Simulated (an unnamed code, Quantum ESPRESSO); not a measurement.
# The work function of V(100), 7 layers, level by level, part 3 of 6

How much energy does it take to lift an electron out of V(100), 7 layers, and how far do the settings matter?

Quantum ESPRESSO 7.5; plane-wave DFT, PBE, GBRV ultrasoft pseudopotentials; cross-check by the unnamed code with PAW datasets.

So far. Step 5 (Planar and running averages): Where the running mean is not flat inside, average.x's window, rounded to the grid, doesn't match the spacings there. Step 6 (Valence density): The density integrates to 91.000 electrons, as the 91 of the input ask.

## (7) Projected density of states

projwfc.x splits the states by atom and orbital; the spilling says how much the atomic basis misses.

Contents of pdos.in:

```
&projwfc
  prefix = 'scf'
  outdir = './out'
  filpdos = 'pdos'
  Emin = -3.148
  Emax = 8.852
  DeltaE = 0.1
  ngauss = 0
  degauss = 0.01
/
```

Started as:

```
> OMP_NUM_THREADS=1 mpirun -n 4 projwfc.x -in pdos.in > pdos.out
```

The program printed:

```text
[banner, memory and clock lines left out]
Program PROJWFC v.7.5 starts

          URL

     ./out/scf.save/

     IMPORTANT: XC functional enforced from input :
     Exchange-correlation= PBE
                           (   1   4   3   4   0   0   0)
     Any further DFT definition will be discarded
     Please, verify this is what you really want

     Check: negative core charge=   -0.000004

     negative rho (up, down):  1.225E-02 0.000E+00

     Gaussian broadening (read from input): ngauss,degauss=   0    0.010000

     Calling projwave ....
     one sub-group per band group will be used

     linear algebra parallelized on   4 procs

  Problem Sizes
  natomwfc =           70
  nx       =           35
  nbnd     =           55
  nkstot   =           15
  npwx     =         1691
  nkb      =          126

     Atomic states used for projection
     (read from pseudopotential files):

     state #   1: atom   1 (V  ), wfc  1 (l=0 m= 1)
     state #   2: atom   1 (V  ), wfc  2 (l=1 m= 1)
     state #   3: atom   1 (V  ), wfc  2 (l=1 m= 2)
     state #   4: atom   1 (V  ), wfc  2 (l=1 m= 3)
     state #   5: atom   1 (V  ), wfc  3 (l=0 m= 1)
     state #   6: atom   1 (V  ), wfc  4 (l=2 m= 1)
     state #   7: atom   1 (V  ), wfc  4 (l=2 m= 2)
     state #   8: atom   1 (V  ), wfc  4 (l=2 m= 3)
     state #   9: atom   1 (V  ), wfc  4 (l=2 m= 4)
     state #  10: atom   1 (V  ), wfc  4 (l=2 m= 5)
     state #  11: atom   2 (V  ), wfc  1 (l=0 m= 1)
     state #  12: atom   2 (V  ), wfc  2 (l=1 m= 1)
     state #  13: atom   2 (V  ), wfc  2 (l=1 m= 2)
     state #  14: atom   2 (V  ), wfc  2 (l=1 m= 3)
     state #  15: atom   2 (V  ), wfc  3 (l=0 m= 1)
     state #  16: atom   2 (V  ), wfc  4 (l=2 m= 1)
     state #  17: atom   2 (V  ), wfc  4 (l=2 m= 2)
     state #  18: atom   2 (V  ), wfc  4 (l=2 m= 3)
     state #  19: atom   2 (V  ), wfc  4 (l=2 m= 4)
     state #  20: atom   2 (V  ), wfc  4 (l=2 m= 5)
     state #  21: atom   3 (V  ), wfc  1 (l=0 m= 1)
     state #  22: atom   3 (V  ), wfc  2 (l=1 m= 1)
     state #  23: atom   3 (V  ), wfc  2 (l=1 m= 2)
     state #  24: atom   3 (V  ), wfc  2 (l=1 m= 3)
     state #  25: atom   3 (V  ), wfc  3 (l=0 m= 1)
     state #  26: atom   3 (V  ), wfc  4 (l=2 m= 1)
     state #  27: atom   3 (V  ), wfc  4 (l=2 m= 2)
     state #  28: atom   3 (V  ), wfc  4 (l=2 m= 3)
     state #  29: atom   3 (V  ), wfc  4 (l=2 m= 4)
     state #  30: atom   3 (V  ), wfc  4 (l=2 m= 5)
     state #  31: atom   4 (V  ), wfc  1 (l=0 m= 1)
     state #  32: atom   4 (V  ), wfc  2 (l=1 m= 1)
     state #  33: atom   4 (V  ), wfc  2 (l=1 m= 2)
     state #  34: atom   4 (V  ), wfc  2 (l=1 m= 3)
     state #  35: atom   4 (V  ), wfc  3 (l=0 m= 1)
     state #  36: atom   4 (V  ), wfc  4 (l=2 m= 1)
     state #  37: atom   4 (V  ), wfc  4 (l=2 m= 2)
     state #  38: atom   4 (V  ), wfc  4 (l=2 m= 3)
     state #  39: atom   4 (V  ), wfc  4 (l=2 m= 4)
     state #  40: atom   4 (V  ), wfc  4 (l=2 m= 5)
     state #  41: atom   5 (V  ), wfc  1 (l=0 m= 1)
     state #  42: atom   5 (V  ), wfc  2 (l=1 m= 1)
     state #  43: atom   5 (V  ), wfc  2 (l=1 m= 2)
     state #  44: atom   5 (V  ), wfc  2 (l=1 m= 3)
     state #  45: atom   5 (V  ), wfc  3 (l=0 m= 1)
     state #  46: atom   5 (V  ), wfc  4 (l=2 m= 1)
     state #  47: atom   5 (V  ), wfc  4 (l=2 m= 2)
     state #  48: atom   5 (V  ), wfc  4 (l=2 m= 3)
     state #  49: atom   5 (V  ), wfc  4 (l=2 m= 4)
     state #  50: atom   5 (V  ), wfc  4 (l=2 m= 5)
     state #  51: atom   6 (V  ), wfc  1 (l=0 m= 1)
     state #  52: atom   6 (V  ), wfc  2 (l=1 m= 1)
     state #  53: atom   6 (V  ), wfc  2 (l=1 m= 2)
     state #  54: atom   6 (V  ), wfc  2 (l=1 m= 3)
     state #  55: atom   6 (V  ), wfc  3 (l=0 m= 1)
     state #  56: atom   6 (V  ), wfc  4 (l=2 m= 1)
     state #  57: atom   6 (V  ), wfc  4 (l=2 m= 2)
     state #  58: atom   6 (V  ), wfc  4 (l=2 m= 3)
     state #  59: atom   6 (V  ), wfc  4 (l=2 m= 4)
     state #  60: atom   6 (V  ), wfc  4 (l=2 m= 5)
     state #  61: atom   7 (V  ), wfc  1 (l=0 m= 1)
     state #  62: atom   7 (V  ), wfc  2 (l=1 m= 1)
     state #  63: atom   7 (V  ), wfc  2 (l=1 m= 2)
     state #  64: atom   7 (V  ), wfc  2 (l=1 m= 3)
     state #  65: atom   7 (V  ), wfc  3 (l=0 m= 1)
     state #  66: atom   7 (V  ), wfc  4 (l=2 m= 1)
     state #  67: atom   7 (V  ), wfc  4 (l=2 m= 2)
     state #  68: atom   7 (V  ), wfc  4 (l=2 m= 3)
     state #  69: atom   7 (V  ), wfc  4 (l=2 m= 4)
     state #  70: atom   7 (V  ), wfc  4 (l=2 m= 5)

[... projections of each state ...]
Lowdin Charges:

     Atom #   1: total charge =  12.8661, s =  2.9009,
     Atom #   1: total charge =  12.8661, p =  5.9899, pz=  1.9966, px=  1.9967, py=  1.9967,
     Atom #   1: total charge =  12.8661, d =  3.9753, dz2=  0.8071, dxz=  0.7419, dyz=  0.7419, dx2-y2=  0.7906, dxy=  0.8938,
     Atom #   2: total charge =  12.9166, s =  2.8262,
     Atom #   2: total charge =  12.9166, p =  5.9903, pz=  1.9967, px=  1.9968, py=  1.9968,
     Atom #   2: total charge =  12.9166, d =  4.1001, dz2=  0.7104, dxz=  0.9069, dyz=  0.9069, dx2-y2=  0.6636, dxy=  0.9123,
     Atom #   3: total charge =  12.8376, s =  2.8175,
     Atom #   3: total charge =  12.8376, p =  5.9926, pz=  1.9978, px=  1.9974, py=  1.9974,
     Atom #   3: total charge =  12.8376, d =  4.0275, dz2=  0.7244, dxz=  0.8423, dyz=  0.8423, dx2-y2=  0.7570, dxy=  0.8616,
     Atom #   4: total charge =  12.8551, s =  2.8202,
     Atom #   4: total charge =  12.8551, p =  5.9921, pz=  1.9973, px=  1.9974, py=  1.9974,
     Atom #   4: total charge =  12.8551, d =  4.0428, dz2=  0.7259, dxz=  0.8681, dyz=  0.8681, dx2-y2=  0.7174, dxy=  0.8634,
     Atom #   5: total charge =  12.8376, s =  2.8175,
     Atom #   5: total charge =  12.8376, p =  5.9926, pz=  1.9978, px=  1.9974, py=  1.9974,
     Atom #   5: total charge =  12.8376, d =  4.0275, dz2=  0.7244, dxz=  0.8423, dyz=  0.8423, dx2-y2=  0.7570, dxy=  0.8616,
     Atom #   6: total charge =  12.9166, s =  2.8262,
     Atom #   6: total charge =  12.9166, p =  5.9903, pz=  1.9967, px=  1.9968, py=  1.9968,
     Atom #   6: total charge =  12.9166, d =  4.1001, dz2=  0.7104, dxz=  0.9069, dyz=  0.9069, dx2-y2=  0.6636, dxy=  0.9123,
     Atom #   7: total charge =  12.8661, s =  2.9009,
     Atom #   7: total charge =  12.8661, p =  5.9899, pz=  1.9966, px=  1.9967, py=  1.9967,
     Atom #   7: total charge =  12.8661, d =  3.9753, dz2=  0.8071, dxz=  0.7419, dyz=  0.7419, dx2-y2=  0.7906, dxy=  0.8938,
     Spilling Parameter:   0.0099
```

Numbers from this step:

| Quantity | Value |
| --- | --- |
| spilling of the projection | 0.0099 |

Projected DOS an atom over height of the atomic layer and energy from the Fermi level. Columns are the atomic layers from the bottom up.

Ten even steps from '_' (0.00 states/eV) to '@' (3.00 states/eV), each cell a mean:
```
##..--..--..##
@@::------::@@
==--==++==--==
**==******==**
**************
****++++++****
--==::::::==--
--==========--
====------====
::----------::
__..........__
______________
______________
______________
______________
______________
______________
______________
______________
______________
______________
______________
```
Columns: height of the atomic layer (Å) from 8.23 to 16.8 (not evenly spaced); rows upwards: energy from the Fermi level (eV) from -8 to 0.9.

The atomic orbitals miss 1.0 % of the occupied states; for empty states the projections can miss much more.

## (8) Self-consistent run: open boundaries by the effective screening medium

Open boundaries by another road: assume_isolated = 'esm' with bc1, the slab centred on z = 0.

Contents of esm.in:

```
&control
  prefix = 'esm'
  outdir = './out'
  pseudo_dir = './pseudo'
  calculation = 'scf'
  tprnfor = .true.
/
&system
  ibrav = 0
  nat = 7
  ntyp = 1
  ecutwfc = 40
  ecutrho = 200
  occupations = 'smearing'
  smearing = 'mv'
  degauss = 0.02
  assume_isolated = 'esm'
  esm_bc = 'bc1'
/
&electrons
  conv_thr = 1e-07
  mixing_beta = 0.4
  electron_maxstep = 120
  mixing_mode = 'local-TF'
/
ATOMIC_SPECIES
  V   50.9415  v_pbe_v1.4.uspp.F.UPF
CELL_PARAMETERS angstrom
  3.02000000000000 0.00000000000000 0.00000000000000
  0.00000000000000 3.02000000000000 0.00000000000000
  0.00000000000000 0.00000000000000 25.06000000000000
ATOMIC_POSITIONS crystal
  V   0.000000000000 0.000000000000 -0.171483214700
  V   0.500000000000 0.500000000000 -0.120113158900
  V   0.000000000000 0.000000000000 -0.060255387100
  V   0.500000000000 0.500000000000 -0.000000000000
  V   0.000000000000 0.000000000000 0.060255387100
  V   0.500000000000 0.500000000000 0.120113158900
  V   0.000000000000 0.000000000000 0.171483214700
K_POINTS automatic
  8 8 1 0 0 0
```

Started as:

```
> OMP_NUM_THREADS=1 mpirun -n 4 pw.x -nk 4 -in esm.in > esm.out
```

The program printed:

```text
[banner, memory and clock lines left out]
Program PWSCF v.7.5 starts
[citation notice left out]

[...]
Message from routine setup:
[...]
bravais-lattice index     =            0
     lattice parameter (alat)  =       5.7070  a.u.
     unit-cell volume          =    1542.3806 (a.u.)^3
     number of atoms/cell      =            7
     number of atomic types    =            1
     number of electrons       =        91.00
     number of Kohn-Sham states=           55
     kinetic-energy cutoff     =      40.0000  Ry
     charge density cutoff     =     200.0000  Ry
     scf convergence threshold =      1.0E-07
     mixing beta               =       0.4000
     number of iterations used =            8  local-TF  mixing
     Exchange-correlation=  SLA  PW   PBX  PBC
                           (   1   4   3   4   0   0   0)

     Effective Screening Medium Method
     Boundary Conditions: Vacuum-Slab-Vacuum
     total charge in unit cell        =   0.0000
     grid points for fit at edges     =        4

[...]
PseudoPot. # 1 for V  read from file:
     ./pseudo/v_pbe_v1.4.uspp.F.UPF
     Pseudo is Ultrasoft + core correction, Zval = 13.0
     Generated by new atomic code, or converted to UPF format
     Using radial grid of  853 points,  6 beta functions with:
                l(1) =   0
                l(2) =   0
                l(3) =   1
                l(4) =   1
                l(5) =   2
                l(6) =   2
     Q(r) pseudized with  8 coefficients,  rinner =    1.100   1.100   1.100
                                                       1.100   1.100

     atomic species   valence    mass     pseudopotential
     V                13.00    50.94150     V ( 1.00)

     16 Sym. Ops., with inversion, found

[...]
number of k points=    15  Marzari-Vanderbilt smearing, width (Ry)=  0.0200
[...]
Dense  grid:    73609 G-vectors     FFT dimensions: (  25,  25, 216)

     Smooth grid:    52835 G-vectors     FFT dimensions: (  24,  24, 192)

     Check: negative core charge=   -0.000004

     Initial potential from superposition of free atoms

     starting charge      90.9914, renormalised to      91.0000

     negative rho (up, down):  1.010E-02 0.000E+00
     Starting wfcs are   70 randomized atomic wfcs

     Self-consistent Calculation

     iteration #  1     ecut=    40.00 Ry     beta= 0.40
     Davidson diagonalization with overlap
     ethr =  1.00E-02,  avg # of iterations =  2.6

     negative rho (up, down):  1.090E-02 0.000E+00

     total energy              =   -1014.45841807 Ry
     estimated scf accuracy    <       8.20199311 Ry

     iteration #  2     ecut=    40.00 Ry     beta= 0.40
[...]
negative rho (up, down):  1.077E-02 0.000E+00

[...]
total energy              =   -1014.81591366 Ry
     estimated scf accuracy    <       0.85345370 Ry

     iteration #  3     ecut=    40.00 Ry     beta= 0.40
[...]
negative rho (up, down):  1.074E-02 0.000E+00

[...]
total energy              =   -1015.66396767 Ry
     estimated scf accuracy    <       1.29882460 Ry

     iteration #  4     ecut=    40.00 Ry     beta= 0.40
[...]
negative rho (up, down):  1.083E-02 0.000E+00

[...]
total energy              =   -1015.65886880 Ry
     estimated scf accuracy    <       1.39931797 Ry

     iteration #  5     ecut=    40.00 Ry     beta= 0.40
[...]
negative rho (up, down):  1.204E-02 0.000E+00

[...]
total energy              =   -1015.19624135 Ry
     estimated scf accuracy    <       1.43240530 Ry

     iteration #  6     ecut=    40.00 Ry     beta= 0.40
[...]
negative rho (up, down):  1.283E-02 0.000E+00

[...]
total energy              =   -1015.19946074 Ry
     estimated scf accuracy    <       0.61614121 Ry

[...]
iteration # 36     ecut=    40.00 Ry     beta= 0.40
[...]
negative rho (up, down):  1.228E-02 0.000E+00

[...]
total energy              =   -1015.31684774 Ry
     estimated scf accuracy    <       0.00000016 Ry

     iteration # 37     ecut=    40.00 Ry     beta= 0.40
[...]
negative rho (up, down):  1.228E-02 0.000E+00

[...]
total energy              =   -1015.31685723 Ry
     estimated scf accuracy    <       0.00000014 Ry

     iteration # 38     ecut=    40.00 Ry     beta= 0.40
[...]
negative rho (up, down):  1.227E-02 0.000E+00

[...]
total energy              =   -1015.31684813 Ry
     estimated scf accuracy    <       0.00000014 Ry

     iteration # 39     ecut=    40.00 Ry     beta= 0.40
[...]
negative rho (up, down):  1.225E-02 0.000E+00

[...]
End of self-consistent calculation

          k = 0.0000 0.0000 0.0000 (  6563 PWs)   bands (ev):

   -67.8106 -67.8104 -67.4891 -67.4109 -67.2829 -67.2040 -67.1921 -41.7707
   -41.7696 -41.6415 -41.6415 -41.6393 -41.6393 -41.4341 -41.3877 -41.3589
   -41.3589 -41.2130 -41.2130 -41.2026 -41.0180 -41.0180 -41.0163 -40.8960
   -40.8906 -40.8906 -40.8473 -40.8473 -10.0508  -9.2424  -7.9939  -6.7817
    -6.7481  -6.5543  -6.4974  -6.1979  -6.0510  -5.5893  -4.3787  -3.6543
    -3.6358  -3.5508  -3.4445  -3.3929  -3.3929  -3.3250  -3.3244  -3.2676
    -3.2676  -3.1000  -3.1000  -3.0417  -2.7660  -2.4215  -2.4214

          k = 0.0000 0.1250 0.0000 (  6563 PWs)   bands (ev):

   -67.8040 -67.8038 -67.4782 -67.4059 -67.2846 -67.2096 -67.1999 -41.7917
   -41.7900 -41.6662 -41.6656 -41.6244 -41.6228 -41.4570 -41.4261 -41.3423
   -41.3160 -41.2972 -41.2077 -41.1023 -41.0959 -41.0249 -40.9504 -40.9324
   -40.9074 -40.8759 -40.8678 -40.8579  -9.7499  -8.9658  -7.7740  -6.6640
    -6.5929  -6.3921  -6.3819  -6.0325  -6.0181  -5.4598  -4.4710  -3.9319
    -3.8959  -3.8712  -3.8071  -3.6562  -3.5222  -3.5143  -3.3701  -3.1936
    -3.0868  -3.0164  -2.9689  -2.6562  -2.4030  -2.3383  -2.2956

[...]
the Fermi energy is    -3.7051 ev

!    total energy              =   -1015.31687805 Ry
     estimated scf accuracy    <       0.00000003 Ry
     smearing contrib. (-TS)   =       0.00191960 Ry
     internal energy E=F+TS    =   -1015.31879765 Ry

     The total energy is F=E-TS. E is the sum of the following terms:
     one-electron contribution =   20153.28339887 Ry
     hartree contribution      =  -10101.92701107 Ry
     xc contribution           =    -137.27834785 Ry
     ewald contribution        =  -10929.39683761 Ry

     convergence has been achieved in  39 iterations

     negative rho (up, down):  1.225E-02 0.000E+00

     Forces acting on atoms (cartesian axes, Ry/au):

     atom    1 type  1   force =     0.00000000    0.00000000   -0.00052212
     atom    2 type  1   force =     0.00000000    0.00000000    0.00041469
     atom    3 type  1   force =     0.00000000    0.00000000    0.00314261
     atom    4 type  1   force =     0.00000000    0.00000000    0.00000000
     atom    5 type  1   force =     0.00000000    0.00000000   -0.00314261
     atom    6 type  1   force =     0.00000000    0.00000000   -0.00041469
     atom    7 type  1   force =     0.00000000    0.00000000    0.00052212

     Total force =     0.004543     Total SCF correction =     0.001059
     SCF correction compared to forces is large: reduce conv_thr to get better values

[...]
```

This step gave:

```
free energy                                                    : -13814.0899 eV
Fermi energy                                                   : -3.705 eV
vacuum line at the lower end of the cell, over the Fermi level : 3.705 eV
vacuum line at the upper end of the cell, over the Fermi level : 3.705 eV
```

The potential energy, planar mean oscillates, so the rows of the table below give means over windows of 0.5 Å about each position, cut where the curve ends. Its maxima inside the range that stand out by 2 % of the span (Å: eV): -3.60: -9.78, -2.32: -6.22, -0.70: -6.03, 0.70: -6.03, 2.32: -6.22, 3.60: -9.78. Its minima: -4.29: -14.6, -3.02: -14.4, -1.51: -14.1, 0.00: -14.0, 1.51: -14.1, 3.02: -14.4, 4.29: -14.6.

Electrostatic potential energy of an electron; zero at the Fermi level. Potential energy, planar mean against z; means over each step:

```
z (Å)  potential energy, planar mean (eV)
-12.5                                3.71
-12.0                                3.71
-11.5                                3.71
-11.0                                3.71
-10.5                                3.71
-10.0                                3.70
 -9.5                                3.70
 -9.0                                3.70
 -8.5                                3.70
 -8.0                                3.69
 -7.5                                3.67
 -7.0                                3.61
 -6.5                                3.42
 -6.0                                2.86
 -5.5                                1.32
 -5.0                               -3.44
 -4.5                               -12.1
 -4.0                               -12.6
 -3.5                               -10.8
 -3.0                               -13.6
 -2.5                               -8.44
 -2.0                               -8.73
 -1.5                               -13.3
 -1.0                               -8.38
 -0.5                               -8.42
  0.0                               -13.2
  0.5                               -8.42
  1.0                               -8.38
  1.5                               -13.3
  2.0                               -8.73
  2.5                               -8.44
  3.0                               -13.6
  3.5                               -10.8
  4.0                               -12.6
  4.5                               -12.1
  5.0                               -3.44
  5.5                                1.32
  6.0                                2.86
  6.5                                3.42
  7.0                                3.61
  7.5                                3.67
  8.0                                3.69
  8.5                                3.70
  9.0                                3.70
  9.5                                3.70
 10.0                                3.70
 10.5                                3.71
 11.0                                3.71
 11.5                                3.71
 12.0                                3.71
```

The vacuum levels are read from the outermost 0.7 Å of the cell on either side.

The run needed 39 iterations to bring the estimated error under 1e-07 Ry; the largest force on any atom, held or free, is 0.08 eV/Å.

The upper level is 3.705 eV against 3.705 eV from the periodic run.

(Part 3 of 6 ends here.)

[Logs are printed without paths, hosts, clocks, repeated set-up lines and the standing remarks that a program may print on its own settings, such as how far it seeks lower states.]

[Hosts, paths, dates, database ids (printed as entryN), source tags and the programs' standing remarks are cut or masked in the printed files.]

[Maps of the electrostatic potential energy from the unnamed code leave out the sawtooth potential of an applied field or a dipole correction, so their vacuum need not be flat; planar profiles and work functions include it.]
